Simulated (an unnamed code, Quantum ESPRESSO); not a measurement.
# 1T-PbCl2, 1 layer: response to a perpendicular field, part 2 of 5

Wanted: polarisability and gap of 1T-PbCl2, 1 layer against a perpendicular field.

Quantum ESPRESSO 7.5; plane-wave DFT, PBE, SG15 norm-conserving pseudopotentials; geometry and cross-check by the unnamed code with PAW datasets.

So far: The starting structure; Geometry from the unnamed code.

**3. SCF with pw.x: no field**

The zero-field run is the reference. tefield and dipfield are on already, so that all runs share k-points and boundary.

Level of this step: plane-wave DFT, PBE, SG15 norm-conserving pseudopotentials (Quantum ESPRESSO 7.5).

f0.in reads:

```
&control
  prefix = 'f0'
  outdir = './out'
  pseudo_dir = './pseudo'
  calculation = 'scf'
  tprnfor = .true.
  tefield = .true.
  dipfield = .true.
/
&system
  ibrav = 0
  nat = 3
  ntyp = 2
  ecutwfc = 60
  ecutrho = 240
  occupations = 'smearing'
  smearing = 'fd'
  degauss = 0.004
  edir = 3
  emaxpos = 0.97
  eopreg = 0.04
  eamp = 0.0
/
&electrons
  conv_thr = 1e-09
  mixing_beta = 0.4
  electron_maxstep = 120
  mixing_mode = 'plain'
/
ATOMIC_SPECIES
  Cl  35.4500  Cl_ONCV_PBE-1.2.upf
  Pb  207.2000  Pb_ONCV_PBE-1.2.upf
CELL_PARAMETERS angstrom
  4.38743302942824 -0.00000000000000 0.00000000000000
  -2.19371651471412 3.79962846088777 0.00000000000000
  0.00000000000000 0.00000000000000 19.89431128750000
ATOMIC_POSITIONS crystal
  Cl  0.666666666667 0.333333333333 0.424829724431
  Pb  -0.000000000000 0.000000000000 0.499999393567
  Cl  0.333333333333 0.666666666667 0.575170882002
K_POINTS automatic
  12 12 1 0 0 0
```

Started as:

```
> OMP_NUM_THREADS=1 mpirun -n 4 pw.x -nk 4 -in f0.in > f0.out
```

What it wrote:

```text
Program PWSCF v.7.5 starts
[citation notice left out]

     Parallel version (MPI & OpenMP), running on       4 processor cores
     Number of MPI processes:                 4
     Threads/MPI process:                     1

     MPI processes distributed on     1 nodes
[...]
Current dimensions of program PWSCF are:
     Max number of different atomic species (ntypx) = 10
     Max number of k-points (npk) =  40000
     Max angular momentum in pseudopotentials (lmaxx) =  4
     Presently no symmetry can be used with electric field

     K-points division:     npool     =       4
     Subspace diagonalization in iterative solution of the eigenvalue problem:
     a serial algorithm will be used

     G-vector sticks info
     --------------------
     sticks:   dense  smooth     PW     G-vecs:    dense   smooth      PW
     Sum        1147    1147    349               140711   140711   23285

     Using Slab Decomposition

     bravais-lattice index     =            0
     lattice parameter (alat)  =       8.2910  a.u.
     unit-cell volume          =    2238.0879 (a.u.)^3
     number of atoms/cell      =            3
     number of atomic types    =            2
     number of electrons       =        28.00
     number of Kohn-Sham states=           18
     kinetic-energy cutoff     =      60.0000  Ry
     charge density cutoff     =     240.0000  Ry
     scf convergence threshold =      1.0E-09
     mixing beta               =       0.4000
     number of iterations used =            8  plain     mixing
     Exchange-correlation= PBE
                           (   1   4   3   4   0   0   0)

     celldm(1)=   8.291047  celldm(2)=   0.000000  celldm(3)=   0.000000
     celldm(4)=   0.000000  celldm(5)=   0.000000  celldm(6)=   0.000000

     crystal axes: (cart. coord. in units of alat)
               a(1) = (   1.000000  -0.000000   0.000000 )
               a(2) = (  -0.500000   0.866025   0.000000 )
               a(3) = (   0.000000   0.000000   4.534385 )

     reciprocal axes: (cart. coord. in units 2 pi/alat)
               b(1) = (  1.000000  0.577350 -0.000000 )
               b(2) = (  0.000000  1.154701 -0.000000 )
               b(3) = ( -0.000000 -0.000000  0.220537 )

     PseudoPot. # 1 for Cl read from file:
     ./pseudo/Cl_ONCV_PBE-1.2.upf
     Pseudo is Norm-conserving, Zval =  7.0
     Generated using ONCVPSP code by D. R. Hamann
     Using radial grid of  602 points,  4 beta functions with:
                l(1) =   0
                l(2) =   0
                l(3) =   1
                l(4) =   1

     PseudoPot. # 2 for Pb read from file:
     ./pseudo/Pb_ONCV_PBE-1.2.upf
     Pseudo is Norm-conserving, Zval = 14.0
     Generated using ONCVPSP code by D. R. Hamann
     Using radial grid of  602 points,  8 beta functions with:
                l(1) =   0
                l(2) =   0
                l(3) =   1
                l(4) =   1
                l(5) =   2
                l(6) =   2
                l(7) =   3
                l(8) =   3

     atomic species   valence    mass     pseudopotential
     Cl                7.00    35.45000     Cl( 1.00)
     Pb               14.00   207.20000     Pb( 1.00)

     No symmetry found

   Cartesian axes

     site n.     atom                  positions (alat units)
         1        Cl     tau(   1) = (   0.5000000   0.2886751   1.9263416  )
         2        Pb     tau(   2) = (   0.0000000   0.0000000   2.2671898  )
         3        Cl     tau(   3) = (  -0.0000000   0.5773503   2.6080463  )

     number of k points=    74  Fermi-Dirac smearing, width (Ry)=  0.0040
                       cart. coord. in units 2pi/alat
        k(    1) = (   0.0000000   0.0000000   0.0000000), wk =   0.0138889
        k(    2) = (   0.0000000   0.0962250   0.0000000), wk =   0.0277778
        k(    3) = (   0.0000000   0.1924501   0.0000000), wk =   0.0277778
        k(    4) = (   0.0000000   0.2886751   0.0000000), wk =   0.0277778
        k(    5) = (   0.0000000   0.3849002   0.0000000), wk =   0.0277778
        k(    6) = (   0.0000000   0.4811252   0.0000000), wk =   0.0277778
        k(    7) = (   0.0000000  -0.5773503   0.0000000), wk =   0.0138889
        k(    8) = (   0.0833333   0.0481125   0.0000000), wk =   0.0277778
        k(    9) = (   0.0833333   0.1443376   0.0000000), wk =   0.0277778
        k(   10) = (   0.0833333   0.2405626   0.0000000), wk =   0.0277778
[...]
k(   74) = (  -0.5000000  -0.8660254   0.0000000), wk =   0.0138889

     Dense  grid:   140711 G-vectors     FFT dimensions: (  45,  45, 192)

     Initial potential from superposition of free atoms

     starting charge      27.8886, renormalised to      28.0000

     negative rho (up, down):  2.194E-04 0.000E+00

     Adding external electric field

     Computed dipole along edir(3) :
        Dipole               -0.0000 Ry au,         -0.0000 Debye
        Dipole field         -0.0000 Ry au,

        Potential amp.        0.0000 Ry
        Total length         36.0910 bohr

     Starting wfcs are random

     Self-consistent Calculation

     iteration #  1     ecut=    60.00 Ry     beta= 0.40
     Davidson diagonalization with overlap
     ethr =  1.00E-02,  avg # of iterations = 11.0

     Threshold (ethr) on eigenvalues was too large:
     Diagonalizing with lowered threshold

     Davidson diagonalization with overlap
     ethr =  6.40E-04,  avg # of iterations =  1.7

     negative rho (up, down):  6.005E-05 0.000E+00

     Adding external electric field

     Computed dipole along edir(3) :
        Dipole                0.0002 Ry au,          0.0005 Debye
        Dipole field          0.0000 Ry au,

        Potential amp.       -0.0001 Ry
        Total length         36.0910 bohr

     total energy              =    -173.48921835 Ry
     estimated scf accuracy    <       0.17957236 Ry

     iteration #  2     ecut=    60.00 Ry     beta= 0.40
[...]
negative rho (up, down):  2.987E-05 0.000E+00

[...]
Dipole               -0.0001 Ry au,         -0.0002 Debye
[...]
total energy              =    -173.52508548 Ry
     estimated scf accuracy    <       0.00940829 Ry

     iteration #  3     ecut=    60.00 Ry     beta= 0.40
[...]
negative rho (up, down):  3.406E-06 0.000E+00

[...]
Dipole                0.0004 Ry au,          0.0010 Debye
[...]
total energy              =    -173.52554404 Ry
     estimated scf accuracy    <       0.00278123 Ry

     iteration #  4     ecut=    60.00 Ry     beta= 0.40
[...]
negative rho (up, down):  1.266E-06 0.000E+00

[...]
Dipole               -0.0011 Ry au,         -0.0029 Debye
[...]
total energy              =    -173.52578098 Ry
     estimated scf accuracy    <       0.00021635 Ry

     iteration #  5     ecut=    60.00 Ry     beta= 0.40
[...]
negative rho (up, down):  2.116E-07 0.000E+00

[...]
Dipole                0.0013 Ry au,          0.0034 Debye
[...]
total energy              =    -173.52583895 Ry
     estimated scf accuracy    <       0.00005981 Ry

     iteration #  6     ecut=    60.00 Ry     beta= 0.40
[...]
negative rho (up, down):  8.060E-08 0.000E+00

[...]
Dipole               -0.0010 Ry au,         -0.0026 Debye
[...]
total energy              =    -173.52585189 Ry
     estimated scf accuracy    <       0.00000483 Ry

     iteration #  7     ecut=    60.00 Ry     beta= 0.40
[...]
Dipole                0.0000 Ry au,          0.0001 Debye
[...]
total energy              =    -173.52585314 Ry
     estimated scf accuracy    <       0.00000354 Ry

     iteration #  8     ecut=    60.00 Ry     beta= 0.40
[...]
Dipole                0.0001 Ry au,          0.0002 Debye
[...]
total energy              =    -173.52585322 Ry
     estimated scf accuracy    <       0.00000057 Ry

     iteration #  9     ecut=    60.00 Ry     beta= 0.40
[...]
Dipole               -0.0000 Ry au,         -0.0000 Debye
[...]
total energy              =    -173.52585344 Ry
     estimated scf accuracy    <       0.00000008 Ry

     iteration # 10     ecut=    60.00 Ry     beta= 0.40
[...]
Dipole               -0.0000 Ry au,         -0.0001 Debye
[...]
total energy              =    -173.52585342 Ry
     estimated scf accuracy    <       0.00000004 Ry

     iteration # 11     ecut=    60.00 Ry     beta= 0.40
[...]
Dipole                0.0000 Ry au,          0.0001 Debye
[...]
End of self-consistent calculation

          k = 0.0000 0.0000 0.0000 ( 17595 PWs)   bands (ev):

   -19.8139 -19.7825 -19.7825 -19.7599 -19.7599 -17.9008 -17.4744 -10.4028
    -5.7558  -5.7558  -5.5701  -5.5701  -5.3680  -4.9605  -1.2901   0.4738
     0.4738   2.3985

          k = 0.0000 0.0962 0.0000 ( 17583 PWs)   bands (ev):

   -19.8123 -19.7908 -19.7827 -19.7610 -19.7579 -17.8820 -17.4574 -10.4406
    -5.9177  -5.8405  -5.6210  -5.5293  -5.3618  -4.8601  -1.1386   0.3623
     0.5343   2.5331

          k = 0.0000 0.1925 0.0000 ( 17538 PWs)   bands (ev):

   -19.8165 -19.8060 -19.7832 -19.7627 -19.7522 -17.8279 -17.4129 -10.5458
    -6.2327  -6.0028  -5.7517  -5.4839  -5.3551  -4.6961  -0.7971   0.2335
     0.6917   2.8179

          k = 0.0000 0.2887 0.0000 ( 17526 PWs)   bands (ev):

   -19.8480 -19.8013 -19.7842 -19.7639 -19.7441 -17.7468 -17.3575 -10.6942
    -6.5657  -6.1761  -5.8708  -5.4634  -5.3506  -4.6064  -0.5459   0.4040
     0.8869   3.1352

          k = 0.0000 0.3849 0.0000 ( 17566 PWs)   bands (ev):

   -19.8794 -19.7966 -19.7854 -19.7641 -19.7358 -17.6556 -17.3100 -10.8476
    -6.8481  -6.3257  -5.9379  -5.4599  -5.3491  -4.6090  -0.4510   0.8022
     1.0574   3.5018

          k = 0.0000 0.4811 0.0000 ( 17586 PWs)   bands (ev):

   -19.9019 -19.7939 -19.7864 -19.7636 -19.7297 -17.5797 -17.2827 -10.9629
    -7.0346  -6.4259  -5.9611  -5.4627  -5.3503  -4.6520  -0.3992   1.1174
     1.1657   3.6194

[...]
the Fermi energy is    -3.0292 ev

!    total energy              =    -173.52585344 Ry
     estimated scf accuracy    <          8.7E-10 Ry
     smearing contrib. (-TS)   =      -0.00000000 Ry
     internal energy E=F+TS    =    -173.52585344 Ry

     The total energy is F=E-TS. E is the sum of the following terms:
     one-electron contribution =    -704.16237516 Ry
     hartree contribution      =     355.51838923 Ry
     xc contribution           =     -25.59352830 Ry
     ewald contribution        =     200.71166080 Ry
     electric field correction =       0.00000000 Ry

     convergence has been achieved in  11 iterations

     Forces acting on atoms (cartesian axes, Ry/au):

     atom    1 type  1   force =     0.00000003   -0.00000001    0.00001804
     atom    2 type  2   force =    -0.00000013   -0.00000007    0.00002247
     atom    3 type  1   force =     0.00000010    0.00000008   -0.00004052

     Total force =     0.000050     Total SCF correction =     0.000093
     SCF correction compared to forces is large: reduce conv_thr to get better values

[...]
=------------------------------------------------------------------------------=
   JOB DONE.
=------------------------------------------------------------------------------=
```

Read from the output:

```
free energy                          : -2360.9395 eV
Fermi energy                         : -3.029 eV
dipole along the normal              : 2.08e-5 e·Å
valence top, on the run's zero       : -4.374 eV
conduction bottom, on the run's zero : -1.290 eV
gap by band count                    : 3.084 eV
```

The run needed 11 iterations to bring the estimated error under 1e-09 Ry.

**4. Electrostatic potential**

plot_num = 11 writes the bare and Hartree potential. It leaves out exchange and correlation, which fade slowly, so it flattens close to the surface.

f0.pot.in reads:

```
&inputpp
  prefix = 'f0'
  outdir = './out'
  filplot = 'f0.pot.dat'
  plot_num = 11
/
```

Started as:

```
> OMP_NUM_THREADS=1 mpirun -n 4 pp.x -in f0.pot.in > f0.pot.out
```

Numbers from this step:

```
slope of the potential above                                          : 1.41e-6 eV/Å
upper vacuum line continued to the top atoms, over the valence top    : 7.373 eV
slope of the potential below                                          : -9.92e-7 eV/Å
lower vacuum line continued to the bottom atoms, over the valence top : 7.373 eV
vacuum level at the upper face over the valence top of the mesh       : 7.373 eV
vacuum level at the lower face over the valence top of the mesh       : 7.373 eV
```

The vacuum is flat to 0.1 meV/Å, so its level is well defined. Inside the slab the curve depends on the local part of the pseudopotentials; only the vacuum level has a meaning of its own.

(Part 2 of 5 ends here.)

[Logs are printed without paths, hosts, clocks, repeated set-up lines and the standing remarks that a program may print on its own settings, such as how far it seeks lower states.]

[Hosts, paths, dates, database ids (printed as entryN), source tags and the programs' standing remarks are cut or masked in the printed files.]

[Maps of the electrostatic potential energy from the unnamed code leave out the sawtooth potential of an applied field or a dipole correction, so their vacuum need not be flat; planar profiles and work functions include it.]
